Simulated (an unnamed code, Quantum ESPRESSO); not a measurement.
# Charging Ti(0001), 4 layers, one monolayer of Na on fcc sites, part 2 of 6

Aim: potential against charge for Ti(0001), 4 layers, one monolayer of Na on fcc sites facing a metal electrode, and the capacitance that follows.

Quantum ESPRESSO 7.5; plane-wave DFT, PBE, GBRV ultrasoft pseudopotentials; geometry by the unnamed code with PAW datasets.

So far. Step 2 (Geometry from the unnamed code): The relaxation lowers the energy by 7 meV an atom. Held were the atoms numbered 1 and 2; the forces quoted are those on the free ones.

### Step 3. SCF with pw.x: charge -0.0226 e

ESM with bc3 puts vacuum below and a metal electrode at the cell's upper end, z = c/2, which holds the counter charge and sets the zero of potential. tot_charge counts missing electrons, so a negative value adds electrons. The energies and forces that the log prints for charged cells are not used here.

Level of this step: plane-wave DFT, PBE, GBRV ultrasoft pseudopotentials (Quantum ESPRESSO 7.5).

q0.in

```
&control
  prefix = 'q0'
  outdir = './out'
  pseudo_dir = './pseudo'
  calculation = 'scf'
  tprnfor = .true.
/
&system
  ibrav = 0
  nat = 5
  ntyp = 2
  ecutwfc = 40
  ecutrho = 200
  occupations = 'smearing'
  smearing = 'mv'
  degauss = 0.02
  assume_isolated = 'esm'
  esm_bc = 'bc3'
  tot_charge = -0.0226
/
&electrons
  conv_thr = 1e-08
  mixing_beta = 0.4
  electron_maxstep = 120
  mixing_mode = 'local-TF'
/
ATOMIC_SPECIES
  Ti  47.8670  ti_pbe_v1.4.uspp.F.UPF
  Na  22.9898  na_pbe_v1.5.uspp.F.UPF
CELL_PARAMETERS angstrom
  2.95000000002073 0.00000000000000 0.00000000000000
  1.47500000001037 2.55477494118205 0.00000000000000
  0.00000000000000 0.00000000000000 25.02690000000000
ATOMIC_POSITIONS crystal
  Ti  0.666666666667 0.666666666667 -0.132638845830
  Ti  -0.000000000000 -0.000000000000 -0.039047550030
  Ti  0.666666666667 0.666666666667 0.056219051848
  Ti  -0.000000000000 -0.000000000000 0.144906181950
  Na  0.333333333333 0.333333333333 0.261308397392
K_POINTS automatic
  12 12 1 0 0 0
```

The run is started by

```console
$ OMP_NUM_THREADS=1 mpirun -n 4 pw.x -nk 4 -in q0.in > q0.out
```

The program printed:

```text
Program PWSCF v.7.5 starts
[citation notice left out]

     Parallel version (MPI & OpenMP), running on       4 processor cores
     Number of MPI processes:                 4
     Threads/MPI process:                     1

     MPI processes distributed on     1 nodes
[...]
Current dimensions of program PWSCF are:
     Max number of different atomic species (ntypx) = 10
     Max number of k-points (npk) =  40000
     Max angular momentum in pseudopotentials (lmaxx) =  4
     Message from routine setup:
     using ibrav=0 with symmetry is DISCOURAGED, use correct ibrav instead

     K-points division:     npool     =       4
     Subspace diagonalization in iterative solution of the eigenvalue problem:
     a serial algorithm will be used

     G-vector sticks info
     --------------------
     sticks:   dense  smooth     PW     G-vecs:    dense   smooth      PW
     Sum         433     349    109                61017    43583    7993

     Using Slab Decomposition

     bravais-lattice index     =            0
     lattice parameter (alat)  =       5.5747  a.u.
     unit-cell volume          =    1272.8532 (a.u.)^3
     number of atoms/cell      =            5
     number of atomic types    =            2
     number of electrons       =        57.02
     number of Kohn-Sham states=           34
     kinetic-energy cutoff     =      40.0000  Ry
     charge density cutoff     =     200.0000  Ry
     scf convergence threshold =      1.0E-08
     mixing beta               =       0.4000
     number of iterations used =            8  local-TF  mixing
     Exchange-correlation=  SLA  PW   PBX  PBC
                           (   1   4   3   4   0   0   0)

     Effective Screening Medium Method
     =================================
     Boundary Conditions: Vacuum-Slab-Metal
     total charge in unit cell        =  -0.0226
     grid points for fit at edges     =        4

     celldm(1)=   5.574692  celldm(2)=   0.000000  celldm(3)=   0.000000
     celldm(4)=   0.000000  celldm(5)=   0.000000  celldm(6)=   0.000000

     crystal axes: (cart. coord. in units of alat)
               a(1) = (   1.000000   0.000000   0.000000 )
               a(2) = (   0.500000   0.866025   0.000000 )
               a(3) = (   0.000000   0.000000   8.483695 )

     reciprocal axes: (cart. coord. in units 2 pi/alat)
               b(1) = (  1.000000 -0.577350  0.000000 )
               b(2) = (  0.000000  1.154701  0.000000 )
               b(3) = (  0.000000  0.000000  0.117873 )

     PseudoPot. # 1 for Ti read from file:
     ./pseudo/ti_pbe_v1.4.uspp.F.UPF
     Pseudo is Ultrasoft + core correction, Zval = 12.0
     Generated by new atomic code, or converted to UPF format
     Using radial grid of  851 points,  6 beta functions with:
                l(1) =   0
                l(2) =   0
                l(3) =   1
                l(4) =   1
                l(5) =   2
                l(6) =   2
     Q(r) pseudized with  6 coefficients,  rinner =    1.000   1.000   1.000
                                                       1.000   1.000

     PseudoPot. # 2 for Na read from file:
     ./pseudo/na_pbe_v1.5.uspp.F.UPF
     Pseudo is Ultrasoft, Zval =  9.0
     Generated by new atomic code, or converted to UPF format
     Using radial grid of  819 points,  5 beta functions with:
                l(1) =   0
                l(2) =   0
                l(3) =   1
                l(4) =   1
                l(5) =   2
     Q(r) pseudized with  8 coefficients,  rinner =    1.250   1.250   1.250
                                                       1.250   1.250

     atomic species   valence    mass     pseudopotential
     Ti               12.00    47.86700     Ti( 1.00)
     Na                9.00    22.98980     Na( 1.00)

      6 Sym. Ops. (no inversion) found

   Cartesian axes

     site n.     atom                  positions (alat units)
         1        Ti     tau(   1) = (   1.0000000   0.5773503  -1.1252675  )
         2        Ti     tau(   2) = (  -0.0000000  -0.0000000  -0.3312675  )
         3        Ti     tau(   3) = (   1.0000000   0.5773503   0.4769453  )
         4        Ti     tau(   4) = (   0.0000000   0.0000000   1.2293398  )
         5        Na     tau(   5) = (   0.5000000   0.2886751   2.2168607  )

     number of k points=    19  Marzari-Vanderbilt smearing, width (Ry)=  0.0200
                       cart. coord. in units 2pi/alat
        k(    1) = (   0.0000000   0.0000000   0.0000000), wk =   0.0138889
        k(    2) = (   0.0000000   0.0962250   0.0000000), wk =   0.0833333
        k(    3) = (   0.0000000   0.1924501   0.0000000), wk =   0.0833333
        k(    4) = (   0.0000000   0.2886751   0.0000000), wk =   0.0833333
        k(    5) = (   0.0000000   0.3849002   0.0000000), wk =   0.0833333
        k(    6) = (   0.0000000   0.4811252   0.0000000), wk =   0.0833333
        k(    7) = (   0.0000000  -0.5773503   0.0000000), wk =   0.0416667
        k(    8) = (   0.0833333   0.1443376   0.0000000), wk =   0.0833333
        k(    9) = (   0.0833333   0.2405626   0.0000000), wk =   0.1666667
        k(   10) = (   0.0833333   0.3367877   0.0000000), wk =   0.1666667
[...]
k(   19) = (   0.3333333  -0.5773503   0.0000000), wk =   0.0277778

     Dense  grid:    61017 G-vectors     FFT dimensions: (  25,  25, 216)

     Smooth grid:    43583 G-vectors     FFT dimensions: (  24,  24, 192)

     Check: negative core charge=   -0.000003

     Initial potential from superposition of free atoms

     starting charge      52.9935, renormalised to      57.0226

     negative rho (up, down):  8.635E-03 0.000E+00
     Starting wfcs are   45 randomized atomic wfcs

     Self-consistent Calculation

     iteration #  1     ecut=    40.00 Ry     beta= 0.40
     Davidson diagonalization with overlap
     c_bands:  4 eigenvalues not converged
     c_bands:  3 eigenvalues not converged
     c_bands:  5 eigenvalues not converged
     c_bands:  1 eigenvalues not converged
     c_bands:  1 eigenvalues not converged
     ethr =  1.00E-02,  avg # of iterations = 31.8

     negative rho (up, down):  1.421E-01 0.000E+00

     total energy              =    -555.83808958 Ry
     estimated scf accuracy    <    1573.38999199 Ry

     iteration #  2     ecut=    40.00 Ry     beta= 0.40
[...]
iteration #  8     ecut=    40.00 Ry     beta= 0.40
[...]
negative rho (up, down):  7.534E-03 0.000E+00

[...]
total energy              =    -572.79505773 Ry
     estimated scf accuracy    <      32.20175850 Ry

     iteration #  9     ecut=    40.00 Ry     beta= 0.40
[...]
negative rho (up, down):  1.247E-02 0.000E+00

[...]
total energy              =    -571.72837134 Ry
     estimated scf accuracy    <      12.69706225 Ry

     iteration # 10     ecut=    40.00 Ry     beta= 0.40
[...]
negative rho (up, down):  2.133E-02 0.000E+00

[...]
total energy              =    -572.06606922 Ry
     estimated scf accuracy    <       6.18571723 Ry

     iteration # 11     ecut=    40.00 Ry     beta= 0.40
[...]
c_bands:  3 eigenvalues not converged
[...]
negative rho (up, down):  3.993E-03 0.000E+00

[...]
total energy              =    -571.50058587 Ry
     estimated scf accuracy    <      53.22113667 Ry

     iteration # 12     ecut=    40.00 Ry     beta= 0.40
[...]
negative rho (up, down):  1.354E-02 0.000E+00

[...]
total energy              =    -573.41197844 Ry
     estimated scf accuracy    <       3.62700449 Ry

[... 81 further iterations ...]
     iteration # 94     ecut=    40.00 Ry     beta= 0.40
[...]
negative rho (up, down):  4.614E-03 0.000E+00

[...]
total energy              =    -572.21865535 Ry
     estimated scf accuracy    <       0.00000053 Ry

     iteration # 95     ecut=    40.00 Ry     beta= 0.40
[...]
negative rho (up, down):  4.609E-03 0.000E+00

[...]
total energy              =    -572.21874310 Ry
     estimated scf accuracy    <       0.00000063 Ry

     iteration # 96     ecut=    40.00 Ry     beta= 0.40
[...]
negative rho (up, down):  4.608E-03 0.000E+00

[...]
total energy              =    -572.21874737 Ry
     estimated scf accuracy    <       0.00000038 Ry

     iteration # 97     ecut=    40.00 Ry     beta= 0.40
[...]
negative rho (up, down):  4.601E-03 0.000E+00

[...]
total energy              =    -572.21879444 Ry
     estimated scf accuracy    <       0.00000025 Ry

     iteration # 98     ecut=    40.00 Ry     beta= 0.40
[...]
c_bands:  1 eigenvalues not converged
[...]
negative rho (up, down):  4.615E-03 0.000E+00

[...]
total energy              =    -572.21872739 Ry
     estimated scf accuracy    <       0.00000081 Ry

     iteration # 99     ecut=    40.00 Ry     beta= 0.40
[...]
negative rho (up, down):  4.630E-03 0.000E+00

[...]
total energy              =    -572.21868124 Ry
     estimated scf accuracy    <       0.00000022 Ry

     iteration #100     ecut=    40.00 Ry     beta= 0.40
[...]
negative rho (up, down):  4.633E-03 0.000E+00

[...]
total energy              =    -572.21866784 Ry
     estimated scf accuracy    <       0.00000004 Ry

     iteration #101     ecut=    40.00 Ry     beta= 0.40
[...]
negative rho (up, down):  4.633E-03 0.000E+00

[...]
total energy              =    -572.21867149 Ry
     estimated scf accuracy    <       0.00000013 Ry

     iteration #102     ecut=    40.00 Ry     beta= 0.40
[...]
negative rho (up, down):  4.631E-03 0.000E+00

[...]
total energy              =    -572.21867615 Ry
     estimated scf accuracy    <       0.00000019 Ry

     iteration #103     ecut=    40.00 Ry     beta= 0.40
[...]
negative rho (up, down):  4.633E-03 0.000E+00

[...]
End of self-consistent calculation

          k = 0.0000 0.0000 0.0000 (  5483 PWs)   bands (ev):

   -58.6832 -58.5863 -58.4782 -58.3939 -54.7763 -35.1249 -35.0450 -34.7431
   -34.6502 -34.6502 -34.5489 -34.5489 -34.4981 -34.4664 -34.4664 -34.3916
   -34.3916 -26.6594 -26.6106 -26.6106  -7.4945  -6.6387  -5.5802  -4.6959
    -4.2073  -2.1209  -1.8165  -1.3333  -1.2692  -1.0271  -1.0212  -0.9870
    -0.8946  -0.7896

          k = 0.0000 0.0962 0.0000 (  5497 PWs)   bands (ev):

   -58.6784 -58.5810 -58.4736 -58.3905 -54.7744 -35.1143 -35.0394 -34.7523
   -34.6761 -34.6575 -34.5833 -34.5569 -34.5103 -34.4778 -34.4735 -34.4181
   -34.3970 -26.6565 -26.6281 -26.6144  -7.3058  -6.4581  -5.4123  -4.5337
    -4.0520  -2.0733  -1.8453  -1.5383  -1.3736  -1.1594  -1.1301  -0.9216
    -0.9160  -0.8576

          k = 0.0000 0.1925 0.0000 (  5478 PWs)   bands (ev):

   -58.6653 -58.5665 -58.4609 -58.3813 -54.7693 -35.0857 -35.0248 -34.7986
   -34.7366 -34.6775 -34.6556 -34.5794 -34.5788 -34.4927 -34.4872 -34.4840
   -34.4118 -26.6755 -26.6486 -26.6247  -6.7656  -5.9475  -4.9459  -4.0928
    -3.6344  -2.1914  -1.9773  -1.8401  -1.5784  -1.4549  -1.3379  -1.0309
    -0.8479  -0.6817

          k = 0.0000 0.2887 0.0000 (  5476 PWs)   bands (ev):

   -58.6473 -58.5465 -58.4433 -58.3690 -54.7622 -35.0499 -35.0081 -34.8947
   -34.8232 -34.7257 -34.7045 -34.6680 -34.6084 -34.5593 -34.5186 -34.5007
   -34.4323 -26.7396 -26.6387 -26.6378  -5.9597  -5.2171  -4.3230  -3.5689
    -3.1776  -2.5516  -2.2362  -2.0550  -1.7888  -1.6143  -1.3267  -1.0481
    -0.9167  -0.6649

          k = 0.0000 0.3849 0.0000 (  5442 PWs)   bands (ev):

   -58.6293 -58.5264 -58.4254 -58.3570 -54.7551 -35.0355 -35.0068 -34.9826
   -34.9225 -34.7952 -34.7319 -34.7314 -34.6377 -34.6033 -34.5442 -34.5233
   -34.4531 -26.8029 -26.6526 -26.6270  -5.0640  -4.5157  -3.8854  -3.3749
    -3.0083  -2.7761  -2.4558  -2.1374  -1.6852  -1.2915  -1.1573  -0.9457
    -0.8244  -0.7866

          k = 0.0000 0.4811 0.0000 (  5418 PWs)   bands (ev):

   -58.6161 -58.5116 -58.4119 -58.3485 -54.7500 -35.0871 -35.0355 -35.0118
   -34.9738 -34.8360 -34.7592 -34.7511 -34.6590 -34.6196 -34.5627 -34.5466
   -34.4684 -26.8487 -26.6628 -26.6191  -4.3803  -4.1375  -3.8354  -3.5277
    -3.0691  -2.7709  -2.5143  -1.9118  -1.5021  -0.9580  -0.9554  -0.7902
    -0.5929  -0.4304

[...]
the Fermi energy is    -1.7189 ev

!    total energy              =    -572.21867510 Ry
     estimated scf accuracy    <          2.8E-09 Ry
     smearing contrib. (-TS)   =      -0.00205599 Ry
     internal energy E=F+TS    =    -572.21661911 Ry

     The total energy is F=E-TS. E is the sum of the following terms:
     one-electron contribution =  -54141.75402273 Ry
     hartree contribution      =   27059.43615181 Ry
     xc contribution           =     -86.36568081 Ry
     ewald contribution        =   26596.46693261 Ry

     convergence has been achieved in 103 iterations

     negative rho (up, down):  4.633E-03 0.000E+00

     Forces acting on atoms (cartesian axes, Ry/au):

     atom    1 type  1   force =     0.00000000    0.00000000    0.02448046
     atom    2 type  1   force =     0.00000000    0.00000000   -0.02366063
     atom    3 type  1   force =     0.00000000    0.00000000    0.00165827
     atom    4 type  1   force =     0.00000000    0.00000000   -0.00308306
     atom    5 type  2   force =     0.00000000    0.00000000    0.00059492

     Total force =     0.034231     Total SCF correction =     0.000134

[...]
=------------------------------------------------------------------------------=
   JOB DONE.
=------------------------------------------------------------------------------=
[...]
```

This step gave:

```
Fermi energy                                                   : -1.719 eV
slope of the potential below                                   : -0.003342 eV/Å
vacuum line at the lower end of the cell, over the Fermi level : 4.464 eV
slope of the potential above                                   : -0.5325 eV/Å
vacuum line at the upper end of the cell, over the Fermi level : 1.722 eV
```

The potential energy, planar mean oscillates, so the rows of the table below give means over windows of 2.43 Å about each position, cut where the curve ends. Its maxima inside the range that stand out by 2 % of the span (Å: eV): -2.2: -0.229, 0.2: -0.138, 2.5: -1.05, 5.2: 1.88, 6.5: 37.5, 9.3: 3.10. Its minima: -3.4: -19.6, -0.9: -19.3, 1.4: -19.3, 3.6: -19.4, 5.8: -0.255, 7.3: -1.30.

Electrostatic potential energy of an electron; zero at the Fermi level. Table of potential energy, planar mean by z; means over each step:

z (Å), potential energy, planar mean (eV) and a bar from the least value:
```
   -11.29        4.5 ###################
    -8.87        4.5 ###################
    -6.44        4.3 ###################
    -4.01       -6.9 ###
    -1.58       -8.6 
     0.85       -8.4 #
     3.28       -8.8 
     5.71       11.7 ##############################
     8.14        2.7 #################
    10.57        2.7 #################
```

The run needed 103 iterations to bring the estimated error under 1e-08 Ry.

Inside the slab this potential holds the local part of the pseudopotentials, which can be repulsive at the nuclei; only its value in the vacuum has a meaning of its own.

Gauss's law asks for a slope of 180.95 q/A = -0.543 eV/Å in the gap; the run gives -0.532.

(Continued in part 3 of 6.)

[Logs are printed without paths, hosts, clocks, repeated set-up lines and the standing remarks that a program may print on its own settings, such as how far it seeks lower states.]

[Hosts, paths, dates, database ids (printed as entryN), source tags and the programs' standing remarks are cut or masked in the printed files.]

[Maps of the electrostatic potential energy from the unnamed code leave out the sawtooth potential of an applied field or a dipole correction, so their vacuum need not be flat; planar profiles and work functions include it.]
